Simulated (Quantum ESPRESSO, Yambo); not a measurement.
# InS (GaSe-type monolayer): G0W0 with Yambo, start to end, part 3 of 3

Wanted: ground state, empty states, screening and self-energy for InS (GaSe-type monolayer).

Quantum ESPRESSO 7.5 and Yambo 5.3.0; PBE and many-body steps on it, plane waves. Known limits of the many-body steps: not at the basis limit; no spin-orbit coupling.

So far. Step 3 (Bands along the symmetry lines): The gap is 1.650 eV, +0.002 eV from the run before at this level. Step 4 (Empty states on the mesh, 6×6×1 mesh, 363 bands): On this mesh the gap is 1.649 eV.

## Step 6: Screening and self-energy, 6×6×1 mesh, 183 bands, screening to 108.8 eV

G0W0 replaces the xc potential by the self-energy, built once from these orbitals. Only a window of levels is corrected, while the sums run over the empty bands that the input names.

This step: G0W0 on PBE, plane waves, norm-conserving pseudopotentials.

gw2.in reads:

```
HF_and_locXC
gw0
dyson
ppa
em1d
rim_cut
rim_w
RandQpts= 3000000
RandGvec= 100 RL
CUTGeo= "slab z"
RandGvecW= 9 RL
EXXRLvcs= 80 Ry
VXCRLvcs= 320 Ry
Chimod= "HARTREE"
% BndsRnXp
 1 | 183 |
%
NGsBlkXp= 8 Ry
% LongDrXp
 1 | 1 | 0 |
%
% GbndRnge
 1 | 183 |
%
DysSolver= "n"
ExtendOut
PPAPntXp= 27.21138 eV
% QPkrange
 2 | 2 | 26 | 29 |
 1 | 1 | 26 | 29 |
%
```

Command:

```console
OMP_NUM_THREADS=1 mpirun -n 8 yambo -F gw2.in -J gw2 -C gw2 > gw2.log
```

The program printed:

```text
 Yambo, version 5.3.0

 [02] CORE Variables Setup
 =========================

  [... cell, symmetries and grids as in the set-up ...]

  [02.05] Energies & Occupations
  ==============================

  [X] === General ===
  [X] Electronic Temperature                        :  0.000000  0.000000 [eV K]
  [X] Bosonic    Temperature                        :  0.000000  0.000000 [eV K]
  [X] Finite Temperature mode                       : no
  [X] El. density                                   :  0.21314E+24 [cm-3]
  [X] Fermi Level                                   : -0.763718 [eV]

  [X] === Gaps and Widths ===
  [X] Conduction Band Min                           :  1.648697 [eV]
  [X] Valence Band Max                              :  0.000000 [eV]
  [X] Filled Bands                                  :  27
  [X] Empty Bands                                   :    28   363
  [X] Direct Gap                                    :  1.731743 [eV]
  [X] Direct Gap localized at k                     :  1
  [X] Indirect Gap                                  :  1.648697 [eV]
  [X] Indirect Gap between kpts                     :  2  1
  [X] Last valence band width                       :  0.897620 [eV]
  [X] 1st conduction band width                     :  1.448479 [eV]

 [03] Transferred momenta grid and indexing
 ==========================================

 IBZ Q-points                                      :   7
 BZ  Q-points                                      :   36

 K/Q-points units:
 rlu = crystal or reduced units; cc = cartesian coordinates; iku = interal k-units

 Q [1]          [rlu]:  0.000000  0.000000  0.000000
 Q [2]          [rlu]:  0.14864E-16  0.16667       0.0000
 Q [3]          [rlu]:  0.29728E-16  0.33333       0.0000
 Q [4]          [rlu]: -0.44592E-16 -0.50000       0.0000
 Q [5]          [rlu]:  0.166667  0.166667  0.000000
 Q [6]          [rlu]:  0.166667  0.333333  0.000000
 Q [7]          [rlu]:  0.333333  0.333333  0.000000

 [04] Coloumb potential Random Integration (RIM)
 ===============================================

 Performing RIM of v_slab

  [04.01] RIM initialization
  ==========================

  * Diagonal components only detected *

  8 x (sBL volume)        :  0.032240 [a.u.]
  sBZ random points       :  3000000
  Points outside the sBZ  :  24001124
  RL volume               :  0.145081 [a.u.]
  Integrated volume       :  0.145075 [a.u.]

  [04.02] RIM integrals
  =====================

  Gamma point sphere radius             :  0.038290 [a.u.]
  Points outside the sphere             :  2398760
  [Int_sBZ(q=0) 1/q^2]*(Vol_sBZ)^(-1/3) =:  7.602392
                                 should be <:  7.795600

  Summary of Coulomb integrals for non-metallic bands |Q|[au] RIM/Bare

  Q [1] 0.100000E-4 0.975216 * Q [2] 0.163071 1.057934
  Q [5] 0.282446 1.039371 * Q [3] 0.326141 1.031910
  Q [6] 0.431444 1.019830 * Q [4] 0.489212 1.015385
  Q [7] 0.564893 1.011782
  Non-periodic chartesian directions : none
  Optical renormalization            :  35.90480 [au]
  Polarizability dimension           : length

 [05] Coloumb potential CutOffslab
 =================================

 Cut directionsZ
 Slab Cutoff:Z
 Symmetry test passed : yes

 [WARNING] [Xp] User bands 1-183 break level degeneracy

 [06] Dipoles
 ============

  [06.01] Setup: observables and procedures
  =========================================

  [WARNING] [x,Vnl] slows the Dipoles computation. To neglect it rename the ns.kb_pp file

 [07] Dynamic Dielectric Matrix (PPA)
 ====================================

 [SLK-Inversion]  Pools        :  2
 [SLK-Inversion]  BLACS grid   :  2  2

 [WR./gw2//ndb.pp]---------------------------------------------------------------
  Brillouin Zone Q/K grids (IBZ/BZ)                :    7   36    7   36
  RL vectors                                       :  24829 [WF]
  Coulomb cutoff potential                         : slab z
  Electronic Temperature                           :  0.000000 [K]
  Bosonic    Temperature                           :  0.000000 [K]
  PPA    diel. fun.  energies                      : Perdew, Burke & Ernzerhof(X)+Perdew, Burke & Ernzerhof(C)
  wavefunctions                                    : Perdew, Burke & Ernzerhof(X)+Perdew, Burke & Ernzerhof(C)
  Global Gauge                                     : length
  X matrix size                                    :   675
  X band range                                     :    1  183
  X e/h energy range                               : -1.000000 -1.000000 [eV]
  X Time ordering                                  : R
  X Hxc Kernel                                     : HARTREE
  X Drude frequency                                :  0.000000  0.000000
  X poles                                          :  100.0000 [o/o]
  RL vectors in the sum                            :  24829
  [r,Vnl] included                                 : yes
  Field direction                                  :  0.707107E-5  0.707107E-5   0.00000
  BZ energy Double Grid                            : no
  BZ energy DbGd points                            : 0
  BZ Q point size factor                           : -1.000000
  X Optical Averaged directions                    : none

 [08] Local Exchange-Correlation + Non-Local Fock
 ================================================

 [VXC] Plane waves :  165325
 [EXS] Plane waves :  20647

 QP @ state[ 1 ] K range:  1  2
 QP @ state[ 1 ] b range:  26  29

 [xc] Functional : Perdew, Burke & Ernzerhof(X)+Perdew, Burke & Ernzerhof(C)
 [xc] LIBXC used to calculate xc functional
  PP Number of Atomic Species                      :  2
  NLCC RL compoments                               :  165325
  PP Number of Atomic Species                      :  2
  NLCC RL compoments                               :  165325

 [xc] E_xc :  -37.45069 [Ha]
      E_xc :  -74.90138 [Ry]

  Local XC kind (lXC) : Perdew, Burke & Ernzerhof(X)+Perdew, Burke & Ernzerhof(C)
  Non-Local XC kind (nlXC) : Hartree-Fock

  Corrections @ K [1] :  [eV]
 <26|nlXC|26> = -16.46021 -0.97103E-17 <26|lXC|26> = -13.70790  0.000000
 <27|nlXC|27> = -14.29044  0.61666E-17 <27|lXC|27> = -11.98124  0.000000
 <28|nlXC|28> = -8.187398 -0.45554E-17 <28|lXC|28> = -11.59707 -0.75527E-15
 <29|nlXC|29> = -6.613596 -0.20493E-17 <29|lXC|29> = -10.67831  0.000000

  Corrections @ K [2] :  [eV]
 <26|nlXC|26> = -16.35919 -0.47303E-17 <26|lXC|26> = -13.51264  0.000000
 <27|nlXC|27> = -14.48558 -0.11459E-17 <27|lXC|27> = -12.20118  0.000000
 <28|nlXC|28> = -8.684889 -0.29180E-19 <28|lXC|28> = -12.40601  0.000000
 <29|nlXC|29> = -6.408909 -0.14859E-18 <29|lXC|29> = -10.64410  0.75527E-15

 [09] Dyson equation: Newton solver
 ==================================

  [09.01] RIM-W interpolation
  ===========================

  [WARNING] RIM-W works only for 2D semiconductors with slab cutoff
  Found compatible q grid: 2D
  q_min[ 1 ]:  0.16667      0.47043E-11   0.0000     [rlu]
   0.166667  0.083333  0.000000 [iku]
  q_min[ 2 ]:  0.14864E-16  0.16667       0.0000     [rlu]
   0.14864E-16  0.16667       0.0000     [iku]
  G-vectors :   9
  G-vectors loaded:   63
  Number of interpolated frequencies:  2

  Evaluating coefficients q = 0
  Evaluating coefficients q = 0

  [09.02] RIM-W integrals
  =======================

  8 x (sBL volume)        :  0.032240 [a.u.]
  sBZ random points       :  3000000
  Points outside the sBZ  :  24001124
  RL volume               :  0.145081 [a.u.]
  Integrated volume       :  0.145075 [a.u.]

  [09.03] RIM integrals
  =====================

  Comparison between head Wc = W - v averages: < Wc > [au] RIM-W/RIM

   < -Wc [Q = 1] > 0.257449E-1 0.264461E-4 * < -Wc [Q = 2] > 0.004172 0.004006
   < -Wc [Q = 3] > 0.774879E-3 0.761398E-3 * < -Wc [Q = 4] > 0.271127E-3 0.268475E-3
   < -Wc [Q = 5] > 0.001118 0.001096 * < -Wc [Q = 6] > 0.382414E-3 0.378969E-3
   < -Wc [Q = 7] > 0.187932E-3 0.187051E-3

  Comparison between head Wc = W - v averages: < Wc > [au] RIM-W/RIM

   < -Wc [G = 1,G`=0] > 0.257449E-1 0.264461E-4 * < -Wc [G = 2,G`=0] >-0.001918 0.000000
   < -Wc [G = 3,G`=0] >-0.001918 0.000000 * < -Wc [G = 4,G`=0] >-0.543395E-4  0.00000
   < -Wc [G = 5,G`=0] >-0.543395E-4  0.00000 * < -Wc [G = 6,G`=0] > 0.183709E-3  0.00000
   < -Wc [G = 7,G`=0] > 0.183709E-3  0.00000 * < -Wc [G = 8,G`=0] >-0.220675E-4  0.00000
   < -Wc [G = 9,G`=0] >-0.220675E-4  0.00000

 [10] G0W0 (W PPA)
 =================

 [  GW  ] Bands range     :    1  183
 [GW/PPA] G damping       :  0.100000 [eV]

 QP @ state[ 1 ] K range:  1  2
 QP @ state[ 1 ] b range:  26  29

  Sc/G bands                                       :    1  183
  Sc/G damping                                     :  0.100000 ev
  Sc bands terminator                              : no
  Sx RL components                                 :  20647

  QP @ state[ 1 ] K range                          :  1  2
  QP @ state[ 1 ] b range                          :  26  29
  GF energies kind                                 : Perdew, Burke & Ernzerhof(X)+Perdew, Burke & Ernzerhof(C)
  GF WF`s kind                                     : Perdew, Burke & Ernzerhof(X)+Perdew, Burke & Ernzerhof(C)
  Xs energies kind                                 : Perdew, Burke & Ernzerhof(X)+Perdew, Burke & Ernzerhof(C)
  Xs WF`s kind                                     : Perdew, Burke & Ernzerhof(X)+Perdew, Burke & Ernzerhof(C)

 [14] Game Over & Game summary
```

Numbers from this step:

- G0W0 gap on the points computed: 3.202 eV
- starting gap on the mesh: 1.649 eV
- k of the valence top: 0, 0.1667, 0
- k of the conduction bottom: 0, 0, 0
- least direct G0W0 gap on the computed points: 3.298 eV
- Z at the valence top: 0.7721
- Z at the conduction bottom: 0.7895

The gap on the mesh goes from 1.65 eV to 3.20 eV, a correction of +1.55 eV.

Limits: finite bands, cutoff and mesh; no spin-orbit coupling. v1 is the top filled band, c1 the lowest empty one. Levels before and after the correction, in eV, zero at the valence-band top of each column:

```tsv
	conduction bottom	valence top
Kohn-Sham	1.65	0.00
G0W0	3.20	0.00
```

```tsv
	level	energy (eV)
Kohn-Sham	Γ v2	-0.777
Kohn-Sham	Γ v1	-0.083
Kohn-Sham	Γ c1	1.649
Kohn-Sham	Γ c2	3.080
Kohn-Sham	(0 0.167 0) v2	-1.023
Kohn-Sham	(0 0.167 0) v1	0.000
Kohn-Sham	(0 0.167 0) c1	2.501
Kohn-Sham	(0 0.167 0) c2	3.768
G0W0	Γ v2	-0.678
G0W0	Γ v1	-0.097
G0W0	Γ c1	3.202
G0W0	Γ c2	4.654
G0W0	(0 0.167 0) v2	-0.951
G0W0	(0 0.167 0) v1	0.000
G0W0	(0 0.167 0) c1	4.164
G0W0	(0 0.167 0) c2	5.361
```

## Step 7: Where the time went

Times are wall times on the hardware named with each run, good to a factor of about two.

```tsv
step	time	memory (GiB)
ground state	26 s	1.5
bands along the symmetry lines	14 s	1.4
empty states on the mesh	75 s	3.1
```

## Step 8: Summary of results

```json
{
  "PBE gap": "1.65 eV, indirect",
  "G0W0 gap on the mesh": "3.20 eV",
  "GW settings": "6×6×1 mesh, 183 bands, screening to 108.8 eV, Godby-Needs plasmon pole",
  "known limits": "not at the basis limit; no spin-orbit coupling"
}
```

What this shows: G0W0 moves the gap on the mesh from 1.65 eV to 3.20 eV (+1.55 eV), with Z of 0.77 and 0.79 at the edges. Only 2 of the mesh's irreducible points were corrected, so a valley elsewhere could overtake. The dearest step here is «screening and self-energy». Bands and cutoff are finite, so the gap is not at the basis limit. The miss can reach some tenths of an eV and take either sign; the mesh is an error of its own. In the G0W0 run levels were corrected at 2 k points alone, so a gap called «on the mesh» is the least over those, and an edge elsewhere would be missed. The many-body steps are scalar-relativistic: spin-orbit coupling is not in them.

[Paths, hosts, dates, memory and timing lines, banners, echoed tables and standing remarks are left out of the program output.]

[Logs are printed without paths, hosts, clocks, repeated set-up lines and the standing remarks that a program may print on its own settings, such as how far it seeks lower states.]

[Runs of the session that timed out or met a known fault of the program may be left out.]

[Hosts, paths, dates, database ids (printed as entryN), source tags and the programs' standing remarks are cut or masked in the printed files.]
